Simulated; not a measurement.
**OCH3 on Zr(0001), hcp start, 2x2 cell: work function, bands and core levels**

Aim: how the adsorbate changes the work function, the valence spectrum and the core levels in OCH3 on Zr(0001), hcp start, 2x2 cell.

Program: an electronic-structure code. Level of theory: DFT, PBE, plane-wave PAW, default files, scalar-relativistic. Results are calculated unless marked as measured.

## (1) Set-up

The cell holds 4 atoms: 4 Zr. Cell: a = 3.230 Å, b = 3.230 Å, c = 22.755 Å, α = 90.0°, β = 90.0°, γ = 60.0°. It derives from Zr. Vacuum lies along c.

## (2) The clean face

The clean face is the reference for what the added atoms change.

Input file input.yaml:

```yaml
crystal:
  lattice:
    - [3.23, 0.0, 0.0]
    - [1.615, 2.7972620542, 0.0]
    - [0.0, 0.0, 22.755]
  atoms:
    - { symbol: Zr, position: [0.0, 0.0, 0.670402109] }
    - { symbol: Zr, position: [0.666666667, 0.666666667, 0.556800703] }
    - { symbol: Zr, position: [0.0, 0.0, 0.443199297] }
    - { symbol: Zr, position: [0.666666667, 0.666666667, 0.329597891] }
kpoints:
  mp_grid: { grid: [18, 18, 1] }
scf:
  occupations: { method: fermi_dirac, width: 0.05 }
  n_extra_bands: 12
hamiltonian:
  xc: pbe
  pseudopotentials: { kind: paw }
output:
  forces: true
  write_potential: true
  volumetric_format: []
  dos:
    projected: true
    de: 0.05
    e_range: [-30, 12]
    method: { smearing: { sigma: 0.1, scheme: gaussian } }
efield:
  axis: 3
  dipole_correction: true
relax:
  f_tol: 0.03
  max_steps: 50
  constraints: [{ sites: [2, 3] }]
```

On the command line:

```bash
$ dft run input.yaml --threads 8 --pin off --max-ram 20480MiB --backend cpu --events-out ev --progress --plain --runs-dir out
```

Numbers of over 12 decimals in the logs are rounded to 6 here.

Output:

```text
scf.n_extra_bands = 12 over 24 filled bands (N_el = 48.0): the run solves 36 bands
Engine: dft, x86_64-unknown-linux-gnu
Pseudopotentials: kind: paw
Pseudopotential: Zr, paw, valence charge 12, recommended cutoff 420 eV (normal), Zr.paw
Functional definition: PBE
  parameter kappa = 0.804
  parameter beta = 0.066725
  exchange = pbe_x(kappa = kappa, mu = beta*pi^2/3)
  correlation = pbe_c(beta = beta)
Crystal: 4 atoms, lattice volume = 205.595 Å³
Basis set: ecut = 420 eV, 4109 PW (Γ), exchange–correlation on 48×48×320 points (8 copies of the dense FFT grid, shifted against one another)
Bands: 36, of which v1, the nominal top of the filled ones, is band 24 counted from 1 (23 counted from 0)
Symmetry: 6 space group operations
k-points: 37 of 324 (time reversal used)
Non-local potential: Zr, projectors of the file, l = 0: 3, l = 1: 2, l = 2: 2, l = 3: 2
PAW form: soft (Blöchl's): semilocal exchange-correlation on the pseudo side does not see the compensation charge
PAW one-centre angular grid: Zr, 590 points (default); XC on 64 Gauss nodes
Initial density: superposition of atomic densities (neutral atoms: chi_scale 0, normalization atom), corrected by the library's trained network
Initial wavefunctions: pseudopotential atomic-orbital guess
Functional: x = pbe(κ = 0.804, μ = 0.219515), c = pbe(β = 0.066725)
SCF iter   1: F=—  HF=-16733.460048 eV  |F-HF|=—  |Δ(HF+E_count)|=         —  Δρ=5.03e-3  dr2=5.61e-1  ethr=1.77e-3  p=0.000 e·Å  D=1.01e-13 V/Å  ΔV_dip=-0.00 eV  dr2_dipole=1.52e-5  V_vac-E_F(+/−)=4.14/4.14 eV  ⟨swp⟩=5.5  Hψ=5623  notcnv=0  defer=12
efield: sawtooth ramp at fractional position 0.9500 (placed from the atoms, in the widest stretch of the axis that holds none; the zero of the levels goes with the place), width 0.1000; the density the first Hamiltonian is built on has a dipole p = 0.000 e·Å; the dipole correction subtracts the counter field D = 1.01e-13 V/Å, which shifts the + side's vacuum level by -0.00 eV against the − side's; the planar-averaged density in the ramp window peaks in size at 7.5e-5 e/Å³
preconditioner: auto → LDOS  [metal: Δε(μ)=0.020 eV  Ē_g=3.546 eV  σ=0.050 eV  W_gap=0.10  n_scr=14 (ndim 8)  ℏωp=10.4 eV  f_vac=0.462  D(μ)=7.38/eV (n_scr^D=72)  β→1.0]
SCF iter   2: F=—  HF=-16733.448032 eV  |F-HF|=—  |Δ(HF+E_count)|=   1.20e-2  Δρ=1.31e-3  dr2=9.06e-3  ethr=1.17e-3  p=0.000 e·Å  D=1.84e-5 V/Å  ΔV_dip=-0.00 eV  dr2_dipole=1.40e-5  V_vac-E_F(+/−)=4.16/4.16 eV  ⟨swp⟩=1.4  Hψ=1648  notcnv=0  defer=34
SCF iter   3: F=—  HF=-16733.448413 eV  |F-HF|=—  |Δ(HF+E_count)|=   3.81e-4  Δρ=4.71e-4  dr2=3.19e-3  ethr=1.89e-5  p=0.000 e·Å  D=2.73e-6 V/Å  ΔV_dip=-0.00 eV  dr2_dipole=2.42e-7  V_vac-E_F(+/−)=4.17/4.17 eV  ⟨swp⟩=2.4  Hψ=1897  notcnv=0  defer=76
SCF iter   4: F=—  HF=-16733.448494 eV  |F-HF|=—  |Δ(HF+E_count)|=   8.05e-5  Δρ=1.88e-4  dr2=2.17e-4  ethr=6.64e-6  p=-0.000 e·Å  D=-2.79e-6 V/Å  ΔV_dip=0.00 eV  dr2_dipole=1.58e-8  V_vac-E_F(+/−)=4.17/4.17 eV  ⟨swp⟩=1.0  Hψ=1254  notcnv=0  defer=76
iter 5 did not close the SCF: its close was put off for the readings that it lacked (scf_convergence_deferred on its scf_iter line)
SCF iter   5: F=-16733.448502 eV  HF=-16733.448500 eV  |F-HF|=1.80e-6  |Δ(HF+E_count)|=   6.88e-6  Δρ=6.21e-5  dr2=1.17e-5  ethr=4.51e-7  p=-0.000 e·Å  D=-1.95e-6 V/Å  ΔV_dip=0.00 eV  dr2_dipole=9.55e-9  V_vac-E_F(+/−)=4.17/4.17 eV  ⟨swp⟩=2.1  Hψ=1652  notcnv=0  defer=76
SCF iter   6: F=-16733.448506 eV  HF=-16733.448506 eV  |F-HF|=3.81e-7  |Δ(HF+E_count)|=   5.38e-6  Δρ=2.07e-5  dr2=1.88e-6  ethr=2.45e-8  p=-0.000 e·Å  D=-9.62e-7 V/Å  ΔV_dip=0.00 eV  dr2_dipole=1.62e-9  V_vac-E_F(+/−)=4.17/4.17 eV  ⟨swp⟩=12.5  Hψ=10887  notcnv=0
WARN: efield: at this solve's end the planar-averaged density reaches 1.23e-5 e/Å³ inside the ramp window [0.9061, 0.0939] (bound 1e-5 e/Å³); the window's nearer edge stands 5.36 Å from this solve's nearest atom along the axis. Its work functions, free energy, forces, stress, dipole, levels and responses can be off, and this figure does not tell by how much. A short vacuum, a low `basis.ecutwfc` or `basis.ecutrho_ratio` and negative occupations (`scf.occupations.method`) can put density there. See the manual's quickstart, § The vacuum guard
SCF 1 converged in 6 iterations: F = -16733.448506 eV  dr2 = 1.88e-6
  greatest PAW one-centre occupation: 0.996 electrons in one spin orbital (limit 2), on the Zr atom at site 3 (counted from 0), in its partial waves of l = 0
relax step   1: F+E_penalty+E_count = -16733.44850620 eV  Δ(F+E_penalty+E_count) = +0.000e0 eV  max|allowed force component| = 6.210e-1 eV/Å  Δτ_max = 0.0000 Å  (6 SCF iters, dr2 threshold 2.25e-5 eV, accepted)
Initial density: handed on by an earlier stage of this run
Initial wavefunctions: those handed on with the density
SCF iter   1: F=—  HF=-16733.588643 eV  |F-HF|=—  |Δ(HF+E_count)|=         —  Δρ=8.11e-3  dr2=1.67e0  ethr=3.10e-3  p=-0.000 e·Å  D=-1.33e-6 V/Å  ΔV_dip=0.00 eV  dr2_dipole=1.89e-1  V_vac-E_F(+/−)=4.16/4.16 eV  ⟨swp⟩=3.8  Hψ=3386  notcnv=0  defer=66
efield: sawtooth ramp at fractional position 0.9500 (handed on by an earlier solve), width 0.1000; the density the first Hamiltonian is built on has a dipole p = -0.000 e·Å; the dipole correction subtracts the counter field D = -1.33e-6 V/Å, which shifts the + side's vacuum level by +0.00 eV against the − side's; the planar-averaged density in the ramp window peaks in size at 1.3e-5 e/Å³
preconditioner: auto → LDOS  [metal: Δε(μ)=0.012 eV  Ē_g=3.621 eV  σ=0.050 eV  W_gap=0.06  n_scr=14 (ndim 8)  ℏωp=10.4 eV  f_vac=0.468  D(μ)=6.92/eV (n_scr^D=58)  β→1.0]
SCF iter   2: F=—  HF=-16733.496095 eV  |F-HF|=—  |Δ(HF+E_count)|=   9.25e-2  Δρ=4.90e-3  dr2=2.39e-1  ethr=3.10e-3  p=0.011 e·Å  D=1.01e-2 V/Å  ΔV_dip=-0.23 eV  dr2_dipole=4.12e-2  V_vac-E_F(+/−)=3.95/4.18 eV  ⟨swp⟩=2.1  Hψ=2208  notcnv=0  defer=74
SCF iter   3: F=—  HF=-16733.477908 eV  |F-HF|=—  |Δ(HF+E_count)|=   1.82e-2  Δρ=1.97e-3  dr2=5.40e-2  ethr=4.98e-4  p=0.005 e·Å  D=4.81e-3 V/Å  ΔV_dip=-0.11 eV  dr2_dipole=9.21e-3  V_vac-E_F(+/−)=4.08/4.19 eV  ⟨swp⟩=2.6  Hψ=2081  notcnv=0  defer=74
SCF iter   4: F=—  HF=-16733.472888 eV  |F-HF|=—  |Δ(HF+E_count)|=   5.02e-3  Δρ=4.36e-4  dr2=5.42e-3  ethr=1.13e-4  p=0.005 e·Å  D=4.41e-3 V/Å  ΔV_dip=-0.10 eV  dr2_dipole=2.12e-3  V_vac-E_F(+/−)=4.09/4.19 eV  ⟨swp⟩=2.3  Hψ=1855  notcnv=0  defer=74
[...]
SCF iter   3: F=—  HF=-16733.493829 eV  |F-HF|=—  |Δ(HF+E_count)|=   3.51e-3  Δρ=7.23e-4  dr2=4.08e-3  ethr=1.16e-4  p=0.001 e·Å  D=1.27e-3 V/Å  ΔV_dip=-0.03 eV  dr2_dipole=1.04e-4  V_vac-E_F(+/−)=4.16/4.19 eV  ⟨swp⟩=2.0  Hψ=1980  notcnv=0  defer=73
SCF iter   4: F=—  HF=-16733.493109 eV  |F-HF|=—  |Δ(HF+E_count)|=   7.20e-4  Δρ=2.02e-4  dr2=1.56e-4  ethr=8.51e-6  p=0.001 e·Å  D=8.64e-4 V/Å  ΔV_dip=-0.02 eV  dr2_dipole=3.19e-5  V_vac-E_F(+/−)=4.17/4.19 eV  ⟨swp⟩=2.1  Hψ=1970  notcnv=0  defer=75
SCF iter   5: F=-16733.493143 eV  HF=-16733.493151 eV  |F-HF|=8.34e-6  |Δ(HF+E_count)|=   4.28e-5  Δρ=6.62e-5  dr2=1.64e-5  ethr=3.68e-8  p=0.001 e·Å  D=6.28e-4 V/Å  ΔV_dip=-0.01 eV  dr2_dipole=1.21e-6  V_vac-E_F(+/−)=4.17/4.18 eV  ⟨swp⟩=14.5  Hψ=11627  notcnv=0
WARN: efield: at this solve's end the planar-averaged density reaches 1.04e-5 e/Å³ inside the ramp window [0.9048, 0.0927] (bound 1e-5 e/Å³); the window's nearer edge stands 5.39 Å from this solve's nearest atom along the axis. Its work functions, free energy, forces, stress, dipole, levels and responses can be off, and this figure does not tell by how much. A short vacuum, a low `basis.ecutwfc` or `basis.ecutrho_ratio` and negative occupations (`scf.occupations.method`) can put density there. See the manual's quickstart, § The vacuum guard
SCF 3 converged in 5 iterations: F = -16733.493143 eV  dr2 = 1.64e-5
relax step   3: F+E_penalty+E_count = -16733.49314299 eV  Δ(F+E_penalty+E_count) = -2.055e-2 eV  max|allowed force component| = 6.888e-2 eV/Å  Δτ_max = 0.0614 Å  (5 SCF iters, dr2 threshold 1.77e-5 eV, accepted)
SCF iter   1: F=—  HF=-16733.494416 eV  |F-HF|=—  |Δ(HF+E_count)|=         —  Δρ=6.57e-4  dr2=1.44e-2  ethr=2.00e-4  p=0.001 e·Å  D=6.28e-4 V/Å  ΔV_dip=-0.01 eV  dr2_dipole=3.05e-3  V_vac-E_F(+/−)=4.17/4.18 eV  ⟨swp⟩=2.2  Hψ=2245  notcnv=0  defer=72
efield: sawtooth ramp at fractional position 0.9488 (handed on by an earlier solve), width 0.1000; the density the first Hamiltonian is built on has a dipole p = 0.001 e·Å; the dipole correction subtracts the counter field D = 6.28e-4 V/Å, which shifts the + side's vacuum level by -0.01 eV against the − side's; the planar-averaged density in the ramp window peaks in size at 1.0e-5 e/Å³
preconditioner: auto → LDOS  [metal: Δε(μ)=0.013 eV  Ē_g=3.573 eV  σ=0.050 eV  W_gap=0.07  n_scr=14 (ndim 8)  ℏωp=10.4 eV  f_vac=0.465  D(μ)=7.40/eV (n_scr^D=72)  β→1.0]
SCF iter   2: F=—  HF=-16733.493863 eV  |F-HF|=—  |Δ(HF+E_count)|=   5.53e-4  Δρ=3.31e-4  dr2=9.55e-4  ethr=3.00e-5  p=0.001 e·Å  D=1.10e-3 V/Å  ΔV_dip=-0.02 eV  dr2_dipole=1.01e-6  V_vac-E_F(+/−)=4.16/4.18 eV  ⟨swp⟩=1.0  Hψ=1628  notcnv=0  defer=72
SCF iter   3: F=—  HF=-16733.493823 eV  |F-HF|=—  |Δ(HF+E_count)|=   4.01e-5  Δρ=1.34e-4  dr2=1.77e-4  ethr=1.99e-6  p=0.001 e·Å  D=8.84e-4 V/Å  ΔV_dip=-0.02 eV  dr2_dipole=2.48e-6  V_vac-E_F(+/−)=4.16/4.18 eV  ⟨swp⟩=2.1  Hψ=1838  notcnv=0  defer=72
SCF iter   4: F=—  HF=-16733.493791 eV  |F-HF|=—  |Δ(HF+E_count)|=   3.15e-5  Δρ=2.85e-5  dr2=8.63e-6  ethr=3.69e-7  p=0.001 e·Å  D=9.43e-4 V/Å  ΔV_dip=-0.02 eV  dr2_dipole=9.18e-7  V_vac-E_F(+/−)=4.16/4.18 eV  ⟨swp⟩=2.2  Hψ=1732  notcnv=0  defer=72
SCF iter   5: F=—  HF=-16733.493673 eV  |F-HF|=—  |Δ(HF+E_count)|=   1.19e-4  Δρ=8.76e-6  dr2=3.06e-7  ethr=1.80e-8  p=0.001 e·Å  D=9.68e-4 V/Å  ΔV_dip=-0.02 eV  dr2_dipole=4.11e-10  V_vac-E_F(+/−)=4.16/4.18 eV  ⟨swp⟩=1.7  Hψ=1507  notcnv=0  defer=72
SCF iter   6: F=-16733.493673 eV  HF=-16733.493673 eV  |F-HF|=4.21e-9  |Δ(HF+E_count)|=   9.10e-8  Δρ=2.43e-6  dr2=2.10e-8  ethr=2.08e-10  p=0.001 e·Å  D=9.75e-4 V/Å  ΔV_dip=-0.02 eV  dr2_dipole=1.43e-9  V_vac-E_F(+/−)=4.16/4.18 eV  ⟨swp⟩=12.7  Hψ=9101  notcnv=0
WARN: efield: at this solve's end the planar-averaged density reaches 1.02e-5 e/Å³ inside the ramp window [0.9048, 0.0927] (bound 1e-5 e/Å³); the window's nearer edge stands 5.39 Å from this solve's nearest atom along the axis. Its work functions, free energy, forces, stress, dipole, levels and responses can be off, and this figure does not tell by how much. A short vacuum, a low `basis.ecutwfc` or `basis.ecutrho_ratio` and negative occupations (`scf.occupations.method`) can put density there. See the manual's quickstart, § The vacuum guard
SCF 4 converged in 6 iterations: F = -16733.493673 eV  dr2 = 2.10e-8
relax step   4: F+E_penalty+E_count = -16733.49367284 eV  Δ(F+E_penalty+E_count) = -5.298e-4 eV  max|allowed force component| = 2.473e-2 eV/Å  Δτ_max = 0.0110 Å  (6 SCF iters, accepted)
NSCF: frozen V_eff on 37 k-points
the band table was solved once a step of the walk had ended and its energy, with any forces and stress, was formed, with the checks that follow a solve (6172 applications of the Hamiltonian). They found nothing against the state; the energy, forces and stress were not computed again (output.eigenvalues in the input reference)
WARN: The output density's exchange-correlation potential varies sharply where the density is thin. Do not read a vacuum level from v_tot or v_xc, or from such a field of the output density. On a cell that repeats whose density bears no net charge and no dipole along the vacuum's axis use v_es (v_loc + v_h of the components); under efield.dipole_correction with no amplitude use v_es + v_field, which holds any externa [...]
SCF converged after 6 iterations
Free energy (F): -16733.493673 eV
Harris-Foulkes:  -16733.493673 eV  (|F-HF|=4.21e-9)
Internal energy: -16733.434026 eV  (E = F + TS)
E sigma→0 (E₀):  -16733.463850 eV
Entropy (-TS):   -0.059646 eV (-14.912 meV/atom)
Fermi energy:    4.185520 eV
Dipole field:    D = 0.001025 V/Å  (p = 0.001164 e·Å, saw-weighted, corrected)
Work function:   Φ+ = 4.1589 eV   Φ− = 4.1823 eV
Levels:          The Fermi level and band energies are counted from a zero that moves with the ramp; work functions are not
Vacuum region:   at the solve's end the planar-averaged density reaches 1.02e-5 e/Å³ inside the ramp window [0.9048, 0.0927] (bound 1e-5 e/Å³)
--- Per-component energies (eV) ---
  E_band       = -857.750136
  E_kinetic    = 1325.804278
  E_local      = -29614.385223  (includes V_loc(G=0)·N_el)
  E_nonlocal   = 323.541958
  E_hartree    = 14094.149518
  E_xc         = -642.804207
  E_vxc        = -758.561518  (∫ρ·V_xc dr)
  E_paw        = -11816.647275  (= ΣΔE_a)
  E_vpaw       = -322.451349  (= ΣTr[D̂ρ^β])
  E_aug_tail   = 0.000098  (compensation charges beyond the density's cutoff)
  E_efield     = 0.000001  (sawtooth field / dipole correction)
  E_vefield    = -0.001702  (∫n·V_field dr)
  E_ewald      = 9596.906826
  E_smearing   = -0.059646  (= −TS)
  E_closure    = -0.000000  (closes the sum)
  Σ components = -16733.493673   (vs F -16733.493673, Δ=0.00e0)
--- Forces (eV/Å), atoms counted from 1 ---
  atom   1  Zr    -0.00000000     0.00000000     0.00304962
  atom   2  Zr    -0.00000000    -0.00000000    -0.02473090
  atom   3  Zr     0.00000000     0.00000000    -0.50665430
  atom   4  Zr    -0.00000000     0.00000000     0.52829791
  max |Σ_I F_I| component: 3.77e-5 eV/Å
--- Band table (eV; the first three rows and the last of 37) ---
  k-point 0: bands = [... 20 lower, 3.9329, 4.2358, 4.7262, 4.8150, 4.9547, 4.9547, 5.0520, 5.0520, ... 8 higher]
  k-point 1: bands = [... 20 lower, 3.8917, 4.2370, 4.6202, 4.6880, 4.9041, 5.0092, 5.0217, 5.1219, ... 8 higher]
  k-point 2: bands = [... 20 lower, 3.7568, 4.1526, 4.3788, 4.4838, 4.6935, 4.8426, 5.1105, 5.2078, ... 8 higher]
  k-point 36: bands = [... 20 lower, 3.1487, 3.3630, 3.4368, 4.2308, 4.2468, 4.2951, 4.3473, 4.4526, ... 8 higher]
--- Relaxed structure (4 steps of the walk, 4 accepted, 0 SCFs on fresh bases) ---
  F+E_penalty+E_count = -16733.49367284 eV   max|allowed force component| = 2.473e-2 eV/Å
  atoms:
    - { symbol: Zr, position: [7.2598222171401205e-19, 0, 0.667618] }
    - { symbol: Zr, position: [0.666667, 0.666667, 0.560772] }
    - { symbol: Zr, position: [0.0, 0.0, 0.443199] }
    - { symbol: Zr, position: [0.666667, 0.666667, 0.329598] }
```

Elapsed: 3.9 s, on 8 threads of AMD EPYC 9R45, shared host; peak memory 0.9 GiB.

Step by step:

```csv
step,energy less that of the first step (eV),largest force component (eV/Å)
1,0.0000,0.6210
2,-0.0241,0.5316
3,-0.0446,0.0689
4,-0.0452,0.0247
```

Forces are held to the 6 operations that the run works with; a distortion that breaks them can't arise in this run.

The atoms that moved most (Å):

| atom | dx | dy | dz | length |
| --- | --- | --- | --- | --- |
| Zr2 | 0.000 | 0.000 | 0.090 | 0.090 |
| Zr1 | 0.000 | 0.000 | -0.063 | 0.063 |

The relaxed structure:

```xyz
4
Lattice="3.2300 0.0000 0.0000 1.6150 2.7973 0.0000 0.0000 0.0000 22.7550" Properties=species:S:1:pos:R:3
Zr    0.0000    0.0000   15.1916
Zr    3.2300    1.8648   12.7604
Zr    0.0000    0.0000   10.0850
Zr    3.2300    1.8648    7.5000
```

This step gave:

```yaml
free_energy: -16733.4937 eV
energy_at_zero_smearing: -16733.4638 eV
smearing_term_ts: 0.05965 eV
fermi_energy: 4.186 eV
symmetry_operations: 6
zero_of_energy: Fermi level
share_of_occupied_states_in_no_projected_shell: 0.0069 of the occupied states in the window
dos_at_the_fermi_level: 7.377 states/eV/cell
work_function_upper_face: 4.159 eV
work_function_lower_face: 4.181 eV
```

Maxima picked by a test of local sharpness, so broad peaks and shoulders can be missing; peaks within 0.45 eV of a curve's cut are left out. Valence peaks, by row:

```
photon energy (eV)  binding energy (eV)  height (% of the maximum within 13 eV)  main shell  its share (%)
              21.2                 1.95                                   67.76       Zr 4d          99.71
              21.2                  0.8                                     100       Zr 4d          99.75
              21.2                 0.15                                   81.29       Zr 4d           99.7
                60                 26.8                                   310.6       Zr 4p          99.51
                60                    2                                   69.93       Zr 4d          92.38
                60                  0.8                                     100       Zr 4d           95.6
                60                 0.15                                   84.07       Zr 4d          95.78
               100                 26.8                                   415.2       Zr 4p          99.44
               100                 2.15                                   79.49       Zr 4d          66.06
               100                  0.8                                     100       Zr 4d          81.48
               100                 0.15                                   82.65       Zr 4d          81.95
              1487                 26.8                                   712.4       Zr 4p          99.78
              1487                    2                                   70.56       Zr 4d          88.73
              1487                  0.8                                     100       Zr 4d          93.54
              1487                 0.15                                   81.08       Zr 4d          93.13
              9252                 26.8                                    1971       Zr 4p           99.8
              9252                  2.5                                     100       Zr 5s          80.05
              9252                  0.8                                   84.85       Zr 5s          50.94
              9252                 0.15                                   70.06       Zr 5s          50.83
```

The planar mean, electrostatic potential oscillates, so the rows of the table below give means over windows of 1 Å about each position, cut where the curve ends. Its maxima inside the range that stand out by 2 % of the span (Å: eV): 8.8: -0.0689, 11.4: 0.223, 13.9: -1.02. Its minima: 7.5: -18.1, 10.1: -17.9, 12.8: -17.8, 15.2: -18.1.

From the Fermi level. Planar mean, electrostatic potential against z; means over each step:

```csv
z (Å),"planar mean, electrostatic potential (eV)"
0,4.17
1,4.18
2,4.18
3,4.18
4,4.15
5,3.85
6,1.57
7,-10.9
8,-10.5
9,-2.32
10,-15.2
11,-3.98
12,-6.20
13,-14.0
14,-2.70
15,-14.7
16,-5.74
17,2.77
18,3.99
19,4.14
20,4.16
21,4.16
22,4.16
```

The spectra weight each projected shell by its atomic cross section (Dirac–Hartree–Slater) and angular factor, for linear light with the analyser at 30° from the polarisation. Broadening, on top of any smearing of the DOS itself: a Gaussian of 0.15 eV and a Lorentzian of 0.1 eV plus 0.05 times the binding energy (full widths), Fermi edge at 77 K. Each atom is damped by exp[−depth/(λ cos θ)], θ = 30° from the normal, λ from the universal curve. Curves are cut 10 eV under the photon energy, above any shell that the free atom's threshold puts out of reach, or at the lower edge of the window: 11.2 eV at 21.2 eV, 29.1 eV at 60 eV, 29.1 eV at 100 eV, 29.1 eV at 1486.7 eV and 29.1 eV at 9251.7 eV. Dipole terms alone, which is rough above 3 keV; no background, satellites or final-state effects.

Share of each shell in the spectrum's area (%), by photon energy:

| shell | 21.2 eV | 60 eV | 100 eV | 1486.7 eV | 9251.7 eV |
| --- | --- | --- | --- | --- | --- |
| Zr 5s | 0.3 | 2.1 | 7.1 | 1.4 | 4.7 |
| Zr 4p | 0.0 | 76.7 | 78.9 | 88.3 | 93.6 |
| Zr 4d | 99.6 | 21.2 | 13.9 | 10.2 | 1.6 |

At the Fermi level the DOS is 7.38 states/eV a cell, and on the broadened curves Zr 4d holds 86 % of the total there.

(Part 1 of 5 ends here.)

[Logs are printed without paths, hosts, clocks, repeated set-up lines and the standing remarks that a program may print on its own settings, such as how far it seeks lower states.]

[Hosts, paths, dates, database ids (printed as entryN), source tags and the programs' standing remarks are cut or masked in the printed files.]

[Maps of the electrostatic potential energy from the program leave out the sawtooth potential of an applied field or a dipole correction, so their vacuum need not be flat; work functions include it.]
